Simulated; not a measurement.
# Splitting and covalency of the σ-bonded e_g levels at the R point in a cubic model cell of BaPtO₃

In a perovskite oxide, the mixing of metal e_g orbitals with the oxygen p orbitals that point at them sets the width of the antibonding σ band and how much of that band lives on oxygen. Both matter for conduction and for how strongly the electrons respond to a change of bond length. For platinum, with its extended 5d orbitals, the mixing should be strong.

The cell treated here is the ideal cubic perovskite, relaxed without spin polarisation. It is a model and not necessarily a known phase of BaPtO₃. The estimate is made for the Kohn–Sham levels of this cell.

## From hoppings to a two-level problem

In the Slater–Koster scheme the z² orbital couples to the oxygen p orbital along z with V_pdσ, and to those along x and y with −V_pdσ/2. The two oxygens on one axis are odd partners, so their Bloch sum carries a factor 2 sin(ka/2), where a is the cubic lattice constant. At Γ the sines vanish and d and p decouple. At R each sine is one, and the squared coupling is

4V_pdσ² (1 + 1/4 + 1/4) = 6V_pdσ²

The oxygen orbitals also couple to one another. At R the three bond-directed Bloch states are linked pairwise by −4t_pp. Their fully symmetric combination drops by 8t_pp, and the e_g pair, which alone can meet the metal e_g orbitals, rises by 4t_pp. What remains is a two-level problem:

ε_p′ = ε_pσ + 4t_pp

E± = (ε_d + ε_p′)/2 ± √[((ε_d − ε_p′)/2)² + 6V_pdσ²]

This form keeps only nearest-neighbour p–d and p–p hopping. The d–d hopping is restored below as a correction.

| quantity | symbol | value | unit | origin |
| --- | --- | --- | --- | --- |
| metal-anion distance | d | 2.004 | Å | from the cell |
| on-site level of the e_g orbitals, from the Fermi level | ε_d | −1.778 | eV | computed [1] |
| on-site level of the anion p orbital along the bond | ε_pσ | −3.897 | eV | computed [1] |
| size of the hopping z² to p_z along z | ∣V_pdσ∣ | 2.597 | eV | computed [1] |
| size of the hopping t₂g to p across the bond | ∣V_pdπ∣ | 1.126 | eV | computed [1] |
| size of the hopping between bond-directed p orbitals of neighbouring anions | t_pp | 0.6545 | eV | computed [1] |
| left out of the model: hopping z² to z² on the next metal site along z (at R it adds about −3 times this to ε_d, at Γ about +3 times) | V_ddσ | 0.204 | eV | computed [1] |

[1] Computed: unnamed code, constrained RPA on LDA, plane waves, PAW.

The levels and hoppings are computed one-electron parameters with an LDA starting point. Levels are counted from the Fermi level.

## The numbers

The oxygen e_g combination at R lies at

ε_p′ = −3.897 eV + 4 × 0.6545 eV = −1.279 eV

The p–p hopping has thus lifted the oxygen level from well below the metal level to slightly above it. Half the remaining difference is

δ = (ε_d − ε_p′)/2 = (−1.778 eV + 1.279 eV)/2 = −0.2495 eV

Half the splitting follows:

ρ = √(δ² + 6V_pdσ²) = √[(−0.2495)² + 6 × 2.597²] eV = 6.366 eV

The coupling outweighs δ so far that ρ is practically √6 |V_pdσ|. The two levels and their splitting are

E₊ = (−1.778 − 1.279)/2 eV + 6.366 eV = 4.837 eV

E₋ = (−1.778 − 1.279)/2 eV − 6.366 eV = −7.894 eV

E₊ − E₋ = 2 × 6.366 eV = 12.73 eV

The d weight of the antibonding state is

w_d = ½(1 + δ/ρ) = ½(1 − 0.2495/6.366) = 0.480

At Γ the e_g level sits at ε_d in this model, so the antibonding band rises from Γ to R by

W = 4.837 eV + 1.778 eV = 6.615 eV

The π hopping plays no part in these levels. The ratio

|V_pdσ/V_pdπ| = 2.597/1.126 = 2.31

shows how much more strongly the bond-directed orbitals are coupled.

| step | symbol | value | unit |
| --- | --- | --- | --- |
| level of the e_g combination of p orbitals at R | ε_p' | −1.279 | eV |
| half the difference of the levels | δ | −0.2495 | eV |
| half the splitting | ρ | 6.366 | eV |
| antibonding level | E_+ | 4.837 | eV |
| bonding level | E_- | −7.894 | eV |
| splitting | E_+ - E_- | 12.73 | eV |
| d weight of the antibonding state | w_d | 0.480 | – |
| width of the σ* band from Γ, where it sits at ε_d, to R | W_σ^* | 6.615 | eV |
| ratio of σ to π hopping | ∣V_pdσ/V_pdπ∣ | 2.31 | – |

## Restoring the d–d hopping

Each metal site has two neighbours along z, coupled to its z² orbital by V_ddσ, and four in the plane, coupled by about a quarter of that. The sum is 3V_ddσ, or about 0.6 eV. It is added to ε_d at Γ and subtracted at R, where neighbouring cells have opposite phase. The positive sign is what a path through the deep oxygen s level would give.

At R each level follows ε_d in proportion to its d weight, which is close to one half for both:

shift of E₊ and of E₋ ≈ ½ × (−0.6 eV) = −0.3 eV

The splitting is unchanged to within 0.1 eV. The e_g level at Γ rises by the full 0.6 eV, so the rise from Γ to R shrinks by 0.3 + 0.6 = 0.9 eV. The correction also makes δ more negative by 0.3 eV, which lowers w_d by about 0.02, to 0.46.

## What could still be wrong

The largest doubt is p–d hopping beyond the nearest oxygens. For the p orbitals along z, the next shell holds eight oxygens against two in the first, and at R they enter with opposite phase. A hopping v to that shell therefore changes V_pdσ to V_pdσ − 4v. If v is a few hundredths of an eV, as I would guess, the effective coupling moves by about 0.1 eV. Each level then moves by √6 times that, or 0.2 to 0.3 eV, and the splitting by about 0.5 eV. The sign of v is not known here, so this stays in the error bar.

More distant p–p and d–d hoppings could move both levels together by a few tenths of an eV. The extraction of the orbitals adds little to these doubts: with all its hoppings kept, the orbital model reproduces the bands it stands for to within a few thousandths of an eV.

Because the parameters were themselves drawn from a Kohn–Sham calculation, a direct solution will test the truncation to a few hoppings. It will not test whether LDA places the levels correctly for the real material.

## Bond length

The tail of a muffin-tin orbital of angular momentum l falls as r^(−l−1). Expanded about a neighbour at distance d, its part of angular momentum l′ scales as d^(−l−l′−1). That gives d⁻⁵ for d–d hopping and d⁻⁴ for p–d hopping. Harrison's rule instead takes d⁻² for s and p orbitals, to match nearly free-electron bands, and the geometric mean with d⁻⁵ for the mixed case:

V_pd ∝ d^(−7/2)

By either exponent, a bond 1% shorter than 2.004 Å strengthens the hopping by 3.5 to 4% and widens the splitting by 0.4 to 0.5 eV. A single cell cannot decide between the two.

## Committed values

The levels carry the d–d correction; the splitting is the worked value, rounded.

- Antibonding e_g level at R: **4.5 ± 0.5 eV** from the Fermi level
- Bonding e_g level at R: **−8.2 ± 0.5 eV** from the Fermi level
- Splitting at R: **12.7 ± 0.5 eV**
- Antibonding level at R less the e_g level at Γ: **5.7 ± 0.5 eV**

The bars on the two levels combine the doubt in the p–d coupling with that of a common shift. In the splitting the common shift cancels, but the coupling error counts twice. The last bar also covers distant d–d hopping at Γ.

The antibonding state is almost evenly shared, with slightly more weight on oxygen than on platinum. Calling it a platinum d level describes its symmetry better than its make-up.

## Three of the four bars missed

The reference is the set of Kohn–Sham levels of the same LDA calculation from which the hoppings were drawn. The table compares it with the worked values, before the d–d correction.

| quantity | by hand | reference | unit | hand value less reference |
| --- | --- | --- | --- | --- |
| antibonding e_g level at R, against the Kohn-Sham level solved directly | 4.837 | 5.135 (a) | eV | −0.30 |
| bonding e_g level at R | −7.894 | −8.213 (a) | eV | +0.32 |
| splitting | 12.73 | 13.35 (a) | eV | −0.62 (−4.6 %) |
| antibonding level at R less the e_g level at Γ | 6.615 | 6.326 (a) | eV | +0.29 (+4.6 %) |

(a) Full calculation, as in [1].

The committed values did worse than the table suggests. The antibonding level and the rise from Γ to R came out about 0.6 eV too low, and the splitting 0.65 eV too low, each outside its bar of 0.5 eV. Only the bonding level held, and that hit rests on two cancelling errors.

The first error was a one-sided correction. The d–d term itself was sound: the reference puts the e_g level at Γ at 5.135 eV − 6.326 eV, or about −1.2 eV, which is roughly 0.6 eV above ε_d, as predicted. At R, however, I lowered the metal level by 0.6 eV and left the oxygen level alone. The sum of E₊ and E₋ equals the sum of the two diagonal levels, and in the reference it lies within about 0.02 eV of the uncorrected model. The oxygen level must therefore rise by about 0.6 eV. Hopping between p orbitals on parallel bonds, which the model omits, is the likely source. My common shift of −0.3 eV should not have been made.

The second error is a coupling that is too weak. The reference levels lie further apart than the worked ones by nearly equal amounts above and below, as a stronger p–d coupling would place them. The larger level difference explains only about 0.1 eV of the missing splitting. The remaining 0.5 eV needs about 0.1 eV more effective coupling, which points to p–d hopping beyond the nearest oxygens. I had foreseen that size but not the sign, and a bar no wider than this one effect was too narrow.

The revised level difference also lowers the d weight of the antibonding state to about 0.44, so it leans further towards oxygen than I stated. This share depends on the choice of orbitals and energy window.

## What limits the accuracy

The limiting input is the effective p–d coupling at R. The splitting is almost proportional to it: 1% more coupling adds about 0.13 eV, shared equally between the two levels. The difference of the diagonal levels enters the splitting only through its square and matters little, but their mean moves both levels one for one. A better estimate therefore needs the more distant p–d hoppings first, and the d–d and parallel p–p terms only as a pair.

Measured cost of this study's runs, whether or not they are used above (LDA, BaPtO3, 5 atoms, cutoff 420 eV), all on 4 threads of Arm Neoverse V2, shared host:

| run | k-mesh | screening k-mesh | wall time |
| --- | --- | --- | --- |
| cell relaxation | 6×6×6 | – | 5.3 s |
| SCF and constrained RPA | 8×8×8 | 4×4×4 | 2.6 min |
